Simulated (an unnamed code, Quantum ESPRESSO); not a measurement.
## Mode couplings of InAu in the L10 ordering in a second program

Aim: mode couplings and λ of InAu in the L10 ordering by double-delta sums in Quantum ESPRESSO. The first relaxation steps of the session are not shown, so no cell shown is the starting entry, unless a step says so.

Calculated with the unnamed code and Quantum ESPRESSO 7.5; DFT PBE, scalar-relativistic, plane waves, PAW, in the first sound run; inputs show where later runs differ.

Report form: the programs' logs are mostly left out.

The structure was built from a prototype and need not be the compound's stable phase.

## (1) The cell after earlier relaxation steps

Symmetry: P4/mmm, No. 123, tetragonal system. The conventional cell has a = 3.456 Å, b = 3.456 Å, c = 3.620 Å, α = 90.00°, β = 90.00°, γ = 90.00°. Au has 8 In at 3.04 Å nearest. Nearest to In lie 8 Au at 3.04 Å. Farther neighbours are not listed.

## (2) Relaxing tightly for phonons

Phonons are second derivatives about the minimum, so the remaining forces must be small: the thresholds are tightened. Earlier relaxation steps are not shown.

Input file input.yaml:

```yaml
crystal:
  lattice:
    - [3.4560581317, 0.0, 0.0]
    - [0.0, 3.4560581317, 0.0]
    - [0.0, 0.0, 3.6201877023]
  atoms:
    - { symbol: Au, position: [0.0, 0.0, 0.0] }
    - { symbol: In, position: [0.5, 0.5, 0.5] }
kpoints:
  mp_grid: { grid: [10, 10, 8] }
hamiltonian:
  xc: pbe
scf:
  occupations: { method: methfessel_paxton, width: 0.2 }
output:
  forces: true
  stress: true
  eigenvalues: true
relax:
  adjacent_minimum: "off"
  f_tol: 0.001
  max_steps: 60
  cell: { stress_tol: 0.01 }
```

Started as:

```bash
$ dft run input.yaml --threads 4 --pin off --max-ram 8192MiB --backend cpu --events-out ev --progress --plain --runs-dir out
```

Wall time 4 s (4 threads of Arm Neoverse V2, shared host); peak memory 0.42 GiB; 14 s of CPU time.

Step by step:

```
step  energy less that of the first step (eV)  largest force component (eV/Å)  pressure (GPa)  volume (Å³)
   1                                   0.0000                          0.0000           -0.02        43.24
   2                                   0.0000                          0.0000            0.01        43.22
   3                                   0.0000                          0.0000            0.00        43.22
   4                                   0.0000                          0.0000            0.00        43.22
```

The log counts 1 steps on a newly chosen plane-wave basis, not all of them marked here; energy and pressure can jump at such steps.

```
conventional cell, symmetrised  before  after  change
                         a (Å)   3.456  3.457  +0.0 %
                         b (Å)   3.456  3.457  +0.0 %
                         c (Å)   3.620  3.616  -0.1 %
              volume (Å³/atom)   21.62  21.61  -0.0 %
```

The relaxed structure:

```xyz
2
Lattice="3.4572 0.0000 0.0000 0.0000 3.4572 0.0000 0.0000 0.0000 3.6163" Properties=species:S:1:pos:R:3 pbc="T T T"
Au    0.0000    0.0000    0.0000
In    1.7286    1.7286    1.8082
```

Numbers from this step:

```
pressure          : -3.32e-4 GPa
volume per atom   : 21.61 Å³
metallic on mesh  : yes
gap on the k-mesh : 0 eV
```

The largest force is now zero by symmetry and the largest stress component 5.2e-4 GPa.

## (3) Second program, ground state

ph.x needs a tightly converged ground state on the same k mesh; the cell is that of the step before.

This step: DFT PBE, scalar-relativistic, plane waves, GBRV ultrasoft pseudopotentials (Quantum ESPRESSO 7.5).

Input file pw.in:

```
&CONTROL
  calculation = 'scf'
  prefix      = 'x'
  outdir      = './tmp'
  pseudo_dir  = './pseudo'
  tprnfor     = .true.
  tstress     = .true.
/
&SYSTEM
  ibrav       = 6
  celldm(1)   = 6.53323696
  celldm(3)   = 1.04601194
  nat         = 2
  ntyp        = 2
  ecutwfc     = 45.0
  ecutrho     = 360.0
  occupations = 'smearing'
  smearing    = 'mp'
  degauss     = 0.01469973
  nbnd        = 22
/
&ELECTRONS
  conv_thr    = 1.0d-11
  mixing_beta = 0.5
/
ATOMIC_SPECIES
 Au    196.9666  Au.upf
 In    114.8180  In.upf
ATOMIC_POSITIONS crystal
 Au     0.000000000   0.000000000   0.000000000
 In     0.500000000   0.500000000   0.500000000
K_POINTS automatic
 6 6 6 0 0 0
```

Started as:

```bash
$ OMP_NUM_THREADS=1 mpirun -n 4 pw.x -nk 4 -in pw.in > pw.x.log
```

Numbers from this step:

```
pressure : -0.4843 GPa
```

With these potentials, mesh and smearing the cell is at -0.48 GPa.

## (4) Second program, linear response: Methfessel–Paxton smearing of 0.2 eV

ph.x gives each mode's frequency and linewidth; λ of a mode follows from Gaussian double-delta sums over the k mesh, here at four widths.

Input file ph.in:

```
phonons and couplings
&INPUTPH
  prefix          = 'x'
  outdir          = './tmp'
  tr2_ph          = 1.0d-15
  fildyn          = 'x.dyn'
  fildvscf        = 'dvscf'
  ldisp           = .true.
  nq1             = 2
  nq2             = 2
  nq3             = 2
  electron_phonon = 'simple'
  el_ph_ngauss    = 0
  el_ph_sigma     = 0.00734986
  el_ph_nsigma    = 4
  alpha_mix(1)    = 0.5
  amass(1)        = 196.9666
  amass(2)        = 114.818
/
```

Started as:

```bash
$ OMP_NUM_THREADS=1 mpirun -n 4 ph.x -nk 4 -in ph.in > ph.x.log
```

This step gave:

```
highest frequency, solved or plainly interpolated : 120.3 cm⁻¹
```

As ph.x prints them, no sum rule imposed; at the zone centre the sum is no linewidth. Double-delta sums:

```
 q1   q2   q3  star  mode  omega (meV)  lambda_q, sigma 0.1 eV  lambda_q, sigma 0.2 eV  lambda_q, sigma 0.3 eV  lambda_q, sigma 0.4 eV  half width at sigma 0.2 (meV)
  0    0    0     1     1      -0.4835                       0                       0                       0                       0                        8.27e-5
  0    0    0     1     2      -0.4835                       0                       0                       0                       0                        8.27e-5
  0    0    0     1     3      -0.4729                       0                       0                       0                       0                        4.14e-5
  0    0    0     1     4        8.868                  0.0661                  0.0409                  0.0314                  0.0418                       0.006493
  0    0    0     1     5        8.868                  0.0661                  0.0409                  0.0314                  0.0418                       0.006493
  0    0    0     1     6        9.281                       0                   0.003                  0.0258                  0.0621                        5.38e-4
  0    0  0.5     1     1        3.562                  0.4577                  0.3676                   0.238                  0.2184                       0.009388
  0    0  0.5     1     2        3.562                  0.4577                  0.3676                   0.238                  0.2184                       0.009388
  0    0  0.5     1     3        5.344                  0.8607                  0.6768                  0.4351                  0.3025                        0.03892
  0    0  0.5     1     4        6.048                  0.2118                  0.2748                   0.192                  0.1421                        0.02022
  0    0  0.5     1     5        6.048                  0.2118                  0.2748                   0.192                  0.1421                        0.02022
  0    0  0.5     1     6        13.53                  0.0579                  0.0496                  0.0453                   0.041                        0.01828
  0  0.5    0     2     1        3.573                   0.013                  0.0166                  0.0376                   0.085                        4.14e-4
  0  0.5    0     2     2        4.164                  0.0593                  0.0551                  0.0489                  0.0546                       0.001902
  0  0.5    0     2     3        5.973                  0.1464                  0.1338                  0.1105                  0.0959                       0.009595
  0  0.5    0     2     4        6.197                  0.1327                  0.1172                   0.081                  0.0611                       0.009057
  0  0.5    0     2     5        6.529                  0.1391                  0.1223                  0.0826                  0.0603                         0.0105
  0  0.5    0     2     6        14.92                  0.0103                  0.0114                  0.0172                  0.0207                       0.005128
  0  0.5  0.5     2     1       -5.364                  -3.059                  -1.394                 -0.9342                 -0.7009                        0.08077
  0  0.5  0.5     2     2         -3.9                 -0.6878                 -0.3277                 -0.2439                 -0.2201                        0.01005
  0  0.5  0.5     2     3       -3.149                  -1.547                 -0.7581                 -0.5324                 -0.4228                        0.01514
  0  0.5  0.5     2     4        4.713                   1.368                  0.6266                  0.4036                  0.2919                        0.02804
  0  0.5  0.5     2     5        11.92                  0.4596                   0.238                  0.1753                  0.1442                        0.06803
  0  0.5  0.5     2     6        12.34                   0.818                  0.3645                  0.2339                  0.1728                         0.1117
0.5  0.5    0     1     1       -5.445                -1.00e-4                 -0.1844                 -0.5284                 -0.6177                          0.011
0.5  0.5    0     1     2       -3.139                 -0.0865                 -0.0828                 -0.2059                 -0.2555                       0.001654
0.5  0.5    0     1     3       -3.139                 -0.0865                 -0.0828                 -0.2059                 -0.2555                       0.001654
0.5  0.5    0     1     4        4.983                 7.00e-4                  0.0851                  0.1887                  0.2109                        0.00426
0.5  0.5    0     1     5        13.42                  0.4528                   0.208                  0.1345                  0.1014                        0.07539
0.5  0.5    0     1     6        13.42                  0.4528                   0.208                  0.1345                  0.1014                        0.07539
0.5  0.5  0.5     1     1         5.78                  0.0152                  0.1885                   0.217                  0.1807                         0.0127
0.5  0.5  0.5     1     2        6.173                       0                       0                  0.0018                  0.0118                              0
0.5  0.5  0.5     1     3        6.173                       0                       0                  0.0018                  0.0118                              0
0.5  0.5  0.5     1     4        11.11                       0                       0                 2.00e-4                  0.0037                              0
0.5  0.5  0.5     1     5        12.49                       0                       0                  0.0028                  0.0154                              0
0.5  0.5  0.5     1     6        12.49                       0                       0                  0.0028                  0.0154                              0
```

## (5) Ground state with pw.x

pw.in: that of step 3 with these lines changed.

```diff
@@ -14,4 +14,4 @@
   ntyp        = 2
-  ecutwfc     = 45.0
-  ecutrho     = 360.0
+  ecutwfc     = 35.0
+  ecutrho     = 280.0
   occupations = 'smearing'
```

Started as:

```bash
$ OMP_NUM_THREADS=1 mpirun -n 4 pw.x -nk 4 -in pw.in > pw.x.log
```

This step gave:

| Property | Result |
| --- | --- |
| pressure | 0.1300 GPa |

With these potentials, mesh and smearing the cell is at 0.13 GPa.

## (6) Second program, linear response: Methfessel–Paxton smearing of 0.2 eV (run 2)

ph.in is that of step 4.

Started as:

```bash
$ OMP_NUM_THREADS=1 mpirun -n 4 ph.x -nk 4 -in ph.in > ph.x.log
```

Numbers from this step:

- highest frequency, solved or plainly interpolated: 120.4 cm⁻¹

As ph.x prints them, no sum rule imposed; at the zone centre the sum is no linewidth. Double-delta sums:

```
 q1   q2   q3  star  mode  omega (meV)  lambda_q, sigma 0.1 eV  lambda_q, sigma 0.2 eV  lambda_q, sigma 0.3 eV  lambda_q, sigma 0.4 eV  half width at sigma 0.2 (meV)
  0    0    0     1     1      -0.2393                       0                       0                       0                       0                        8.27e-5
  0    0    0     1     2      -0.2393                       0                       0                       0                       0                        8.27e-5
  0    0    0     1     3       0.2779                       0                       0                       0                       0                        4.14e-5
  0    0    0     1     4         8.89                  0.0655                  0.0407                  0.0312                  0.0415                       0.006452
  0    0    0     1     5         8.89                  0.0655                  0.0407                  0.0312                  0.0415                       0.006452
  0    0    0     1     6        9.306                       0                   0.003                  0.0256                  0.0616                        5.38e-4
  0    0  0.5     1     1        3.604                  0.4435                  0.3582                   0.232                  0.2128                       0.009347
  0    0  0.5     1     2        3.604                  0.4435                  0.3582                   0.232                  0.2128                       0.009347
  0    0  0.5     1     3        5.324                   0.862                  0.6814                  0.4384                  0.3048                        0.03888
  0    0  0.5     1     4        6.078                  0.2075                  0.2714                  0.1899                  0.1406                        0.02018
  0    0  0.5     1     5        6.078                  0.2075                  0.2714                  0.1899                  0.1406                        0.02018
  0    0  0.5     1     6        13.56                  0.0572                  0.0493                  0.0451                  0.0408                        0.01824
  0  0.5    0     2     1        3.608                  0.0126                  0.0162                  0.0368                  0.0831                        4.14e-4
  0  0.5    0     2     2        4.211                  0.0575                  0.0536                  0.0477                  0.0532                       0.001902
  0  0.5    0     2     3        5.951                  0.1462                  0.1345                  0.1112                  0.0965                       0.009595
  0  0.5    0     2     4        6.223                  0.1308                  0.1161                  0.0804                  0.0606                       0.009057
  0  0.5    0     2     5        6.563                  0.1367                  0.1209                  0.0817                  0.0597                        0.01046
  0  0.5    0     2     6        14.93                  0.0102                  0.0114                  0.0171                  0.0206                       0.005087
  0  0.5  0.5     2     1       -5.355                  -3.068                  -1.399                 -0.9369                 -0.7029                        0.08069
  0  0.5  0.5     2     2       -3.933                 -0.6721                 -0.3214                 -0.2396                 -0.2163                        0.01001
  0  0.5  0.5     2     3       -3.218                  -1.487                 -0.7282                 -0.5109                 -0.4055                        0.01518
  0  0.5  0.5     2     4        4.759                   1.343                  0.6151                  0.3962                  0.2865                        0.02804
  0  0.5  0.5     2     5        11.94                  0.4575                  0.2369                  0.1745                  0.1436                        0.06795
  0  0.5  0.5     2     6        12.35                  0.8161                  0.3637                  0.2334                  0.1724                         0.1116
0.5  0.5    0     1     1       -5.428                -1.00e-4                  -0.186                 -0.5321                 -0.6216                        0.01104
0.5  0.5    0     1     2       -3.209                 -0.0806                 -0.0783                 -0.1966                 -0.2445                       0.001613
0.5  0.5    0     1     3       -3.209                 -0.0806                 -0.0783                 -0.1966                 -0.2445                       0.001613
0.5  0.5    0     1     4        5.038                 6.00e-4                  0.0828                  0.1845                  0.2063                       0.004218
0.5  0.5    0     1     5        13.43                  0.4514                  0.2074                  0.1341                  0.1012                        0.07523
0.5  0.5    0     1     6        13.43                  0.4514                  0.2074                  0.1341                  0.1012                        0.07523
0.5  0.5  0.5     1     1        5.711                  0.0154                  0.1927                   0.222                  0.1849                        0.01266
0.5  0.5  0.5     1     2        6.116                       0                       0                  0.0018                   0.012                              0
0.5  0.5  0.5     1     3        6.116                       0                       0                  0.0018                   0.012                              0
0.5  0.5  0.5     1     4        11.15                       0                       0                 2.00e-4                  0.0036                              0
0.5  0.5  0.5     1     5         12.5                       0                       0                  0.0028                  0.0154                              0
0.5  0.5  0.5     1     6         12.5                       0                       0                  0.0028                  0.0154                              0
```

The value for the highest frequency, solved or plainly interpolated stays at 120 cm⁻¹, as in step 4 (changed since: cutoff 476.199 eV).

## (7) Electron–phonon run: Methfessel–Paxton smearing of 0.2 eV

A first run on coarse meshes.

This step: DFT PBE, scalar-relativistic, plane waves, PAW (unnamed code).

Input file input.yaml:

```yaml
crystal:
  lattice:
    - [3.4572401104, 0.0, 0.0]
    - [0.0, 3.4572401104, 0.0]
    - [0.0, 0.0, 3.6163144421]
  atoms:
    - { symbol: Au, position: [0.0, 0.0, 0.0] }
    - { symbol: In, position: [0.5, 0.5, 0.5] }
kpoints:
  mp_grid: { grid: [4, 4, 4] }
hamiltonian:
  xc: pbe
scf:
  occupations: { method: methfessel_paxton, width: 0.2 }
output:
  eigenvalues: true
phonons:
  method: dfpt
  qmesh: [2, 2, 2]
  temperatures: { t_max: 1000, t_step: 50 }
  qpath:
    path:
      - [[0.0, 0.0, 0.0], [0.0, 0.5, 0.0], [0.5, 0.5, 0.0], [0.0, 0.0, 0.0], [0.0, 0.0, 0.5], [0.0, 0.5, 0.5], [0.5, 0.5, 0.5], [0.0, 0.0, 0.5]]
      - [[0.0, 0.5, 0.0], [0.0, 0.5, 0.5]]
      - [[0.5, 0.5, 0.0], [0.5, 0.5, 0.5]]
    npoints: 10
  electrical_resistivity:
    mesh: [8, 8, 8]
    temperatures: [20.0, 50.0, 77.0, 100.0, 150.0, 200.0, 300.0, 400.0, 600.0, 800.0]
  electron_occupations: "off"
```

Started as:

```bash
$ dft run input.yaml --threads 4 --pin off --max-ram 8192MiB --backend cpu --events-out ev --progress --plain --runs-dir out
```

Run time: 18 s. Hardware: 4 threads; peak memory 0.48 GiB.

The run ended with an error.

The program's message: “electrical resistivity: the mode of lowest frequency at the wavevector [0.0000, -0.5000, -0.5000] is imaginary, -43.48 cm⁻¹ (written negative): the force constants describe an unstable lattice; relax …”

The run stops because a mode is imaginary on the scattering mesh, where no scattering rate is defined; denser k meshes, other smearings and, between solved wavevectors, finer q meshes show whether the instability is real.

## (8) Ground state with pw.x

This step: DFT PBE, scalar-relativistic, plane waves, GBRV ultrasoft pseudopotentials (Quantum ESPRESSO 7.5).

pw.in: that of step 5 with these lines changed.

```diff
@@ -14,4 +14,4 @@
   ntyp        = 2
-  ecutwfc     = 35.0
-  ecutrho     = 280.0
+  ecutwfc     = 45.0
+  ecutrho     = 360.0
   occupations = 'smearing'
@@ -32,2 +32,2 @@
 K_POINTS automatic
- 6 6 6 0 0 0
+ 8 8 8 0 0 0
```

The mesh is denser.

Started as:

```bash
$ OMP_NUM_THREADS=1 mpirun -n 4 pw.x -nk 4 -in pw.in > pw.x.log
```

Numbers from this step:

* pressure: -0.8057 GPa

With these potentials, mesh and smearing the cell is at -0.81 GPa.

(Continued in part 2 of 2.)

[Logs are printed without paths, hosts, clocks, repeated set-up lines and the standing remarks that a program may print on its own settings, such as how far it seeks lower states.]

[Hosts, paths, dates, database ids (printed as entryN), source tags and the programs' standing remarks are cut or masked in the printed files.]
